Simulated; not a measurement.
## Rb2MoF6 (started from the K2PtCl6 type) (Fm-3m): Hubbard U and Hund's J by constrained RPA

How strongly is the local Coulomb interaction screened in Rb2MoF6 (started from the K2PtCl6 type) (Fm-3m)?

Program: an electronic-structure code. Level of theory: non-magnetic PBEsol, then constrained RPA, plane waves, PAW. Results are calculated unless marked as measured.

The structure was built from a prototype and need not be the compound's stable phase.

### Step 1. Set-up

It takes space group Fm-3m (No. 225, cubic). The conventional cell has a = 8.660 Å, b = 8.660 Å, c = 8.660 Å, α = 90.00°, β = 90.00°, γ = 90.00°. Nearest to Rb lie 12 F at 3.07 Å. Mo has 6 F at 1.95 Å nearest. Nearest to F lie 1 Mo at 1.95 Å and 4 Rb at 3.07 Å. Farther neighbours and most contacts between anions are not listed.

Structure file:

```cif
data_structure
_symmetry_space_group_name_H-M 'Fm-3m'
_symmetry_Int_Tables_number 225
_cell_length_a 8.6599
_cell_length_b 8.6599
_cell_length_c 8.6599
_cell_angle_alpha 90.000
_cell_angle_beta 90.000
_cell_angle_gamma 90.000
_cell_volume 649.44
loop_
_atom_site_label
_atom_site_type_symbol
_atom_site_symmetry_multiplicity
_atom_site_Wyckoff_symbol
_atom_site_fract_x
_atom_site_fract_y
_atom_site_fract_z
_atom_site_occupancy
Rb1 Rb 8 c 0.75000 0.25000 0.75000 1
Mo1 Mo 4 a 0.00000 0.00000 0.00000 1
F1 F 24 e 0.72534 0.50000 0.00000 1
```

The structure was relaxed with PBEsol. The structure type comes from a generator and need not be one that this composition takes. The structure was generated from a model, not taken from a measurement. The runs that relaxed it are not among those shown. The program's search for lower electronic states was switched off, so nothing shows that the state found is the lowest. The default PAW set here is soft_2. Its files were made with PBE.

### Step 2. PBEsol bands and orbital weights

This step: DFT, PBEsol, plane waves, PAW.

Input file input.yaml:

```yaml
crystal:
  lattice:
    - [4.32995759, 0.0, 4.32995759]
    - [4.32995759, 4.32995759, 0.0]
    - [0.0, 4.32995759, 4.32995759]
  atoms:
    - { symbol: Rb, position: [0.25, 0.25, 0.25] }
    - { symbol: Rb, position: [0.75, 0.75, 0.75] }
    - { symbol: Mo, position: [0.0, 0.0, 0.0] }
    - { symbol: F, position: [0.2253420918, 0.2253420918, 0.7746579082] }
    - { symbol: F, position: [0.7746579082, 0.7746579082, 0.2253420918] }
    - { symbol: F, position: [0.2253420918, 0.7746579082, 0.2253420918] }
    - { symbol: F, position: [0.7746579082, 0.2253420918, 0.7746579082] }
    - { symbol: F, position: [0.7746579082, 0.2253420918, 0.2253420918] }
    - { symbol: F, position: [0.2253420918, 0.7746579082, 0.7746579082] }
kpoints:
  mp_grid: { grid: [8, 8, 8] }
  band_path:
    path:
      - [[0.0, 0.0, 0.0], [0.5, 0.0, 0.5], [0.625, 0.25, 0.625]]
      - [[0.375, 0.375, 0.75], [0.0, 0.0, 0.0], [0.5, 0.5, 0.5], [0.5, 0.25, 0.75], [0.5, 0.0, 0.5]]
    npoints: 10
hamiltonian:
  xc: pbesol
scf:
  occupations: { method: gaussian, width: 0.08 }
  n_extra_bands: 19
  max_iter: 150
  lower_state_search: "off"
output:
  eigenvalues: true
  forces: true
  stress: true
  fatbands: true
  write_density: true
  write_potential: true
  elf: true
  volumetric_format: npy
```

Command:

```bash
$ dft run input.yaml --threads 4 --pin off --max-ram 14745MiB --backend cpu --events-out ev --progress --plain --runs-dir out
```

Numbers of over 12 decimals in the logs are rounded to 6 here.

Output:

```text
scf.n_extra_bands = 19 over 37 filled bands (N_el = 74.0): the run solves 56 bands
Engine: dft, aarch64-unknown-linux-gnu
Pseudopotentials: kind: paw
Pseudopotential: Rb, paw, valence charge 9, recommended cutoff 420 eV (normal), Rb.paw
Pseudopotential: Mo, paw, valence charge 14, recommended cutoff 420 eV (normal), Mo.paw
Pseudopotential: F, paw, valence charge 7, recommended cutoff 420 eV (normal), F.paw
Functional definition: PBEsol
  exchange = pbesol_x
  correlation = pbesol_c
Crystal: 9 atoms, lattice volume = 162.361 Å³
Basis set: ecut = 420 eV, 3143 PW (Γ), exchange–correlation on 90×90×90 points (8 copies of the dense FFT grid, shifted against one another)
Bands: 56, of which v1, the nominal top of the filled ones, is band 37 counted from 1 (36 counted from 0)
Symmetry: 48 space group operations
Space group: Fm-3m (ITA 225), of the structure as read, at distance tolerance 5.5e-5 Å
k-points: 29 of 512
Non-local potential: Rb, projectors of the file, l = 0: 3, l = 1: 2, l = 2: 2
Non-local potential: Mo, projectors of the file, l = 0: 3, l = 1: 2, l = 2: 2, l = 3: 1
Non-local potential: F, projectors of the file, l = 0: 2, l = 1: 2, l = 2: 1
PAW form: soft (Blöchl's): semilocal exchange-correlation on the pseudo side does not see the compensation charge
PAW frozen core: Rb, regenerated for the run's functional, and the local potential with it (the file was generated under x = pbe(κ = 0.804, μ = 0.219515), c = pbe(β = 0.066725))
PAW frozen core: Mo, regenerated for the run's functional, and the local potential with it (the file was generated under x = pbe(κ = 0.804, μ = 0.219515), c = pbe(β = 0.066725))
PAW frozen core: F, regenerated for the run's functional, and the local potential with it (the file was generated under x = pbe(κ = 0.804, μ = 0.219515), c = pbe(β = 0.066725))
PAW one-centre angular grid: Rb, 110 points (default); XC on 64 Gauss nodes
PAW one-centre angular grid: Mo, 590 points (default); XC on 64 Gauss nodes
PAW one-centre angular grid: F, 110 points (default); XC on 64 Gauss nodes
Initial density: superposition of atomic densities (neutral atoms: chi_scale 0, normalization atom), corrected by the library's trained network
Initial wavefunctions: pseudopotential atomic-orbital guess
Functional: x = pbesol(κ = 0.804, μ = 0.123457), c = pbesol(β = 0.046)
SCF iter   1: F=—  HF=-16140.782236 eV  |F-HF|=—  |Δ(HF+E_count)|=         —  Δρ=1.21e-2  dr2=1.53e-1  ethr=1.77e-3  ⟨swp⟩=6.1  Hψ=6918  notcnv=0  defer=142
preconditioner: auto → LDOS  [metal: Δε(μ)=0.001 eV  Ē_g=16.541 eV  σ=0.080 eV  W_gap=0.01  n_scr=26 (ndim 8)  ℏωp=22.9 eV  f_vac=0.167  D(μ)=31.63/eV (n_scr^D=536)  β→1.0]
SCF iter   2: F=—  HF=-16140.743896 eV  |F-HF|=—  |Δ(HF+E_count)|=   3.83e-2  Δρ=4.38e-3  dr2=2.73e-2  ethr=2.07e-4  ⟨swp⟩=2.0  Hψ=2699  notcnv=0  defer=287
SCF iter   3: F=—  HF=-16140.747562 eV  |F-HF|=—  |Δ(HF+E_count)|=   3.67e-3  Δρ=3.62e-3  dr2=2.34e-2  ethr=3.70e-5  ⟨swp⟩=3.0  Hψ=2583  notcnv=0  defer=287
SCF iter   4: F=—  HF=-16140.746289 eV  |F-HF|=—  |Δ(HF+E_count)|=   1.27e-3  Δρ=2.22e-3  dr2=1.40e-2  ethr=3.17e-5  ⟨swp⟩=1.2  Hψ=1426  notcnv=0  defer=287
SCF iter   5: F=—  HF=-16140.745312 eV  |F-HF|=—  |Δ(HF+E_count)|=   9.77e-4  Δρ=1.83e-3  dr2=9.52e-3  ethr=1.89e-5  ⟨swp⟩=1.0  Hψ=1336  notcnv=0  defer=287
SCF iter   6: F=—  HF=-16140.743349 eV  |F-HF|=—  |Δ(HF+E_count)|=   1.96e-3  Δρ=6.89e-4  dr2=1.26e-3  ethr=1.29e-5  ⟨swp⟩=2.0  Hψ=1401  notcnv=0  defer=287
SCF iter   7: F=—  HF=-16140.743150 eV  |F-HF|=—  |Δ(HF+E_count)|=   1.99e-4  Δρ=7.99e-5  dr2=1.01e-5  ethr=1.70e-6  ⟨swp⟩=2.0  Hψ=1828  notcnv=0  defer=287
SCF iter   8: F=—  HF=-16140.743336 eV  |F-HF|=—  |Δ(HF+E_count)|=   1.86e-4  Δρ=1.61e-5  dr2=3.70e-7  ethr=1.36e-8  ⟨swp⟩=2.1  Hψ=2119  notcnv=0  defer=287
SCF iter   9: F=-16140.743336 eV  HF=-16140.743336 eV  |F-HF|=6.54e-9  |Δ(HF+E_count)|=   3.22e-7  Δρ=5.86e-6  dr2=3.10e-8  ethr=1.35e-10  ⟨swp⟩=16.6  Hψ=13390  notcnv=0
SCF 1 converged in 9 iterations: F = -16140.743336 eV  dr2 = 3.10e-8
  greatest PAW one-centre occupation: 0.999 electrons in one spin orbital (limit 2), on the Mo atom at site 2 (counted from 0), in its partial waves of l = 0
NSCF: frozen V_eff on 62 k-points
SCF converged after 9 iterations
Free energy (F): -16140.743336 eV
Harris-Foulkes:  -16140.743336 eV  (|F-HF|=6.54e-9)
Internal energy: -16140.639955 eV  (E = F + TS)
E sigma→0 (E₀):  -16140.691646 eV
Entropy (-TS):   -0.103381 eV (-11.487 meV/atom)
Fermi energy:    6.092421 eV
--- Per-component energies (eV) ---
  E_band       = -664.216953
  E_kinetic    = 2058.935413
  E_local      = -7162.788708  (includes V_loc(G=0)·N_el)
  E_nonlocal   = 936.289095
  E_hartree    = 2611.676290
  E_xc         = -910.225824
  E_vxc        = -1106.005976  (∫ρ·V_xc dr)
  E_paw        = -9442.681854  (= ΣΔE_a)
  E_vpaw       = -614.008146  (= ΣTr[D̂ρ^β])
  E_aug_tail   = 0.012090  (compensation charges beyond the density's cutoff)
  E_ewald      = -4232.567753
  E_core_change = 0.711297  (= ΣΔE_core)
  E_smearing   = -0.103381  (= −TS)
  E_closure    = 0.000000  (closes the sum)
  Σ components = -16140.743336   (vs F -16140.743336, Δ=0.00e0)
--- Forces (eV/Å), atoms counted from 1 ---
  atom   1  Rb     0.00000000    -0.00000000    -0.00000000
  atom   2  Rb     0.00000000    -0.00000000     0.00000000
  atom   3  Mo     0.00000000    -0.00000000     0.00000000
  atom   4  F      0.00328885    -0.00000000     0.00000000
  atom   5  F     -0.00328885     0.00000000     0.00000000
  atom   6  F     -0.00000000     0.00000000     0.00328885
  atom   7  F      0.00000000     0.00000000    -0.00328885
  atom   8  F      0.00000000     0.00328885    -0.00000000
  atom   9  F     -0.00000000    -0.00328885    -0.00000000
  max |Σ_I F_I| component: 6.51e-18 eV/Å
--- Stress (GPa, compression-positive) ---
        0.008365       0.000000      -0.000000
        0.000000       0.008365       0.000000
       -0.000000      -0.000000       0.008365
  P = ⅓ Tr σ = 0.0084 GPa (0.084 kbar)
--- Band table (eV; the first three rows and the last of 29) ---
  k-point 0: bands = [... 33 lower, 0.9241, 0.9241, 0.9241, 6.0581, 6.0581, 6.0581, 8.4279, 9.7975, ... 15 higher]
  k-point 1: bands = [... 33 lower, 0.9069, 0.9069, 0.9124, 6.0655, 6.0685, 6.0685, 8.6016, 9.7917, ... 15 higher]
  k-point 2: bands = [... 33 lower, 0.8634, 0.8634, 0.8822, 6.0827, 6.0927, 6.0927, 9.0811, 9.7746, ... 15 higher]
  k-point 28: bands = [... 33 lower, 0.6889, 0.8175, 0.8175, 6.1185, 6.1185, 6.1956, 9.3924, 9.8322, ... 15 higher]
```

It took 13 s on 4 threads of Arm Neoverse V1, shared host; peak memory 0.71 GiB.

Reading the cycles: dr2 is the Hartree energy of the density residual (eV), the measure of convergence; HF is the Harris–Foulkes estimate of the energy, which meets the free energy F at convergence.

This step gave:

- pressure: 0.008365 GPa

Electronic bands along the path, in eV, zero at the Fermi level:

```csv
point,band 34,band 35,band 36,band 37,band 38,band 39,band 40,band 41
Γ,-5.17,-5.17,-5.17,-0.03,-0.03,-0.03,2.34,3.71
halfway,-5.27,-5.27,-5.17,-0.04,0.03,0.03,3.13,3.53
X,-5.40,-5.40,-5.18,-0.05,0.10,0.10,3.15,3.85
halfway,-5.39,-5.39,-5.19,-0.04,0.10,0.10,3.18,3.83
U,-5.37,-5.36,-5.23,-0.01,0.08,0.08,3.29,3.76
jump to K,-5.37,-5.36,-5.23,-0.01,0.08,0.08,3.29,3.76
halfway,-5.26,-5.24,-5.22,0.00,0.01,0.02,3.26,3.64
Γ,-5.17,-5.17,-5.17,-0.03,-0.03,-0.03,2.34,3.71
halfway,-5.23,-5.23,-5.21,-0.01,0.00,0.00,2.99,3.68
L,-5.30,-5.30,-5.26,0.01,0.03,0.03,3.65,3.65
halfway,-5.34,-5.29,-5.27,0.02,0.03,0.07,3.45,3.70
W,-5.40,-5.27,-5.27,0.03,0.03,0.10,3.30,3.74
halfway,-5.40,-5.36,-5.21,-0.03,0.08,0.10,3.21,3.80
X,-5.40,-5.40,-5.18,-0.05,0.10,0.10,3.15,3.85
```

Of the projections kept (Mo 4d, F 2p), the largest for each band there; the rest of the weight can lie on other orbitals:

```csv
point,band 34,band 35,band 36,band 37,band 38,band 39,band 40,band 41
Γ,F 2p 1.00,F 2p 1.00,F 2p 1.00,Mo 4d 0.73,Mo 4d 0.73,Mo 4d 0.73,-,Mo 4d 0.65
X,F 2p 0.99,F 2p 0.99,F 2p 1.00,Mo 4d 0.74,Mo 4d 0.75,Mo 4d 0.75,Mo 4d 0.66,Mo 4d 0.66
U,F 2p 0.99,F 2p 0.99,F 2p 1.00,Mo 4d 0.74,Mo 4d 0.75,Mo 4d 0.75,Mo 4d 0.66,Mo 4d 0.67
K,F 2p 0.99,F 2p 0.99,F 2p 1.00,Mo 4d 0.74,Mo 4d 0.75,Mo 4d 0.75,Mo 4d 0.66,Mo 4d 0.67
Γ,F 2p 1.00,F 2p 1.00,F 2p 1.00,Mo 4d 0.73,Mo 4d 0.73,Mo 4d 0.73,-,Mo 4d 0.65
L,F 2p 0.99,F 2p 0.99,F 2p 1.00,Mo 4d 0.75,Mo 4d 0.74,Mo 4d 0.74,Mo 4d 0.68,Mo 4d 0.68
```

Valence density in the ac plane of the conventional cell at fractional y = 0.000, with atoms of Mo and F within 0.2 Å of it. It is the smooth field of the valence electrons, not physical close to the nuclei.

Ten even steps from '0' (0 e/Å³) to '9' (12 e/Å³), each cell a mean:
```
531037400000000002751024
210001100000000000110012
000000000000000000000000
200000000000000000000001
720000000000100000000015
930000000014620000000017
310000000017930000000002
000000000003410000000000
000000000000100000000000
000000000001100000000000
000001320013420013200000
000003972025541149610000
000002751024531037400000
000000110012210001100000
000000000000000000000000
000000000001200000000000
100000000015720000000000
620000000017930000000014
930000000002310000000017
410000000000000000000003
100000000000000000000000
100000000000000000000001
420013200000000001320013
541149610000000003972025
```
Columns run along a (8.7 Å), rows up along c (8.7 Å), edges of the conventional cell, whose origin can differ from the input's. Atoms in or near the plane, at fractional coordinates: Mo at (0.00, 0.00), Mo at (0.50, 0.50), F at (0.23, 0.00), F at (0.73, 0.50), F at (0.27, 0.50), F at (0.77, 0.00), F at (0.00, 0.23), F at (0.50, 0.73), F at (0.00, 0.77), F at (0.50, 0.27).

Electrostatic potential energy in the ac plane of the conventional cell at fractional y = 0.000, with atoms of Mo and F within 0.2 Å of it. With pseudopotentials it is smooth inside the atoms' cores, unlike the true potential.

Values in eV, 13 rows by 16 columns, each cell a mean:
```
-50 -25  -5 -26 -14   9  11  11  11  11  10  -4 -27 -11 -13 -46
-11   2   7   9   9  10  10  11  11  11  10  10   9   8   4  -7
-36  -2   9   9   9   9   9  -3  -8   8  10   9   9   9   6 -29
-20   5   9   9   8   9   6 -32 -38  -3   9   9   9   9   8 -13
 10  10  10   9   9   8   6  -8 -13   4   8   9   9  10  10  10
 11  11  10   2 -15  -3  -8 -38 -42 -17   0 -14  -4  10  11  11
 11  11  10 -14 -40 -23 -20 -52 -53 -34 -14 -39 -27   8  11  11
 11  11  10   7  -4   3  -3 -26 -31  -9   4  -3   3  10  11  11
  8  10  10   9   9   9   6 -14 -20   3   8   9   9  10  10   9
-31   1   9   9   8   9   6 -30 -36  -2   9   9   8   9   7 -24
-30   1   9   9   9   9  10   5   2  10  10   9   9   9   6 -22
-18  -3   6   5   8  10  11  11  11  11  10   9   5   7   1 -14
-53 -31 -10 -35 -23   9  11  11  11  11  10 -10 -36 -19 -17 -51
```
Columns run along a (8.7 Å; values clipped at the 3rd and 97th percentile), rows up along c (8.7 Å), edges of the conventional cell, whose origin can differ from the input's. Atoms in or near the plane, at fractional coordinates: Mo at (0.00, 0.00), Mo at (0.50, 0.50), F at (0.23, 0.00), F at (0.73, 0.50), F at (0.27, 0.50), F at (0.77, 0.00), F at (0.00, 0.23), F at (0.50, 0.73), F at (0.00, 0.77), F at (0.50, 0.27).

(Part 1 of 2 ends here.)

[Paths, hosts, dates, memory and timing lines, banners, echoed tables and standing remarks are left out of the program output.]

[Logs are printed without paths, hosts, clocks, repeated set-up lines and the standing remarks that a program may print on its own settings, such as how far it seeks lower states.]

[Runs of the session that timed out or met a known fault of the program may be left out.]

[Hosts, paths, dates, database ids (printed as entryN), source tags and the programs' standing remarks are cut or masked in the printed files.]
